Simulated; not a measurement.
## Cl-GeGe-Cl chair monolayer in a perpendicular field

The cell holds 4 atoms: 2 Cl and 2 Ge. Its edges and angles: a = 4.148 Å, b = 4.148 Å, c = 23.051 Å, α = 90.0°, β = 90.0°, γ = 120.0°. Vacuum lies along c.

```yaml
method: plane-wave DFT, PBE-D3(BJ), built-in PAW (set soft_1); PAW set soft_1 (and 4 further levels or steps)
program: unnamed code
settings_of_one_run: cutoff 420 eV, 12×12×1 k-mesh, smearing width 0.02585 eV, 1 layers, stack Cl-GeGe-Cl chair monolayer, PAW set soft 1
cost: 13 runs, 4.2 min in all on 4 threads of Arm Neoverse V2, shared host (the runs of this entry)
notes: The program’s warnings: xc potential rough in thin density. Semilocal functionals give gaps that are too small, and excitons are not included. The field series itself is without spin-orbit coupling.
gap_without_field: 0.163 eV
ionisation_energy_upper_face: 6.17 eV
electron_affinity_upper_face: 6.01 eV
equivalent_conductor_thickness_atoms_held: 5.73 Å
equivalent_conductor_thickness_atoms_relaxed: 5.96 Å
```

The induced dipole equals that of a perfect conductor 5.73 Å thick, while the outer atoms lie 5.05 Å apart; an out-of-plane ε follows only once a thickness t is chosen, by 1 − 1/ε = 5.73 Å / t. The gap stays within 0.01 eV of 0.16 eV over the fields run, up to 0.35 V/Å in size.

[Logs are printed without paths, hosts, clocks, repeated set-up lines and the standing remarks that a program may print on its own settings, such as how far it seeks lower states.]

[Hosts, paths, dates, database ids (printed as entryN), source tags and the programs' standing remarks are cut or masked in the printed files.]

[Maps of the electrostatic potential energy from the program leave out the sawtooth potential of an applied field or a dipole correction, so their vacuum need not be flat; planar profiles and work functions include it.]
